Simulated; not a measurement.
# Calculated records

### Structural relaxation of random alloy of the zinc-blende GaAs-AlAs line, x = 0.875 (64 atoms)

The cell holds 64 atoms: 28 Al, 32 As and 4 Ga. Its edges and angles: a = 11.474 Å, b = 11.472 Å, c = 11.473 Å, α = 90.0°, β = 90.0°, γ = 90.0°. It derives from GaAs (zinc-blende GaAs-AlAs) and AlAs, repeated 2×2×2. zinc-blende GaAs-AlAs: 64 atoms, 28 of 32 Ga sites given to Al at random, cell and internal coordinates interpolated linearly between the end members (Vegard's rule), displaced by a Gaussian of 0.02 Å. Lattice constants are starting values near those of PBE; then relaxed.

| Property | Result |
| --- | --- |
| method | Kohn-Sham DFT, PBE, PAW (set soft_2), plane waves (and 3 further levels or steps) |
| program | unnamed code |
| settings of one run | cutoff 420 eV, 1×1×1 k-mesh, Fermi-Dirac occupations, smearing width 0.025 eV, threads 4, repeats 1×1×1, PAW set soft 2 |
| cost | 7 runs, 11 min in all on 4 threads of Arm Neoverse V2, shared host (the runs of this entry) |
| notes | One k-point samples the zone, so gaps and level spacings can miss the band edges. Between filled and empty levels lie 1.47 eV (at Γ alone); a semilocal functional tends to put such gaps too low. The host structure and its lattice constant were typed by rule, without a check against the phase diagram. Only the Γ point is sampled in the main run, in a cell whose shortest periodic width is 11 Å. |
| energy change in the relaxation | -5.006 meV/atom |
| r.m.s. displacement | 0.031 Å |
| largest displacement | 0.06 Å |
| free energy per atom | -2900.0691 eV/atom |
| density | 3.774 g/cm³ |
| pressure | -0.01623 GPa |
| r.m.s. force component | 0.00196 eV/Å |
| spacing of highest filled and lowest empty level | 1.468 eV |
| wall time of the 7 DFT runs | 11 min |

Relaxation lowers the energy by 5.01 meV/atom and moves atoms by 0.031 Å r.m.s.; the r.m.s. force component goes from 0.22 to 0.0020 eV/Å. Displacements are taken in the final cell, so they leave out its strain. By the final cutoffs no bond was broken or made. The cell grew by 0.2 % in volume.

[Hosts, paths, dates, database ids (printed as entryN), source tags and the programs' standing remarks are cut or masked in the printed files.]
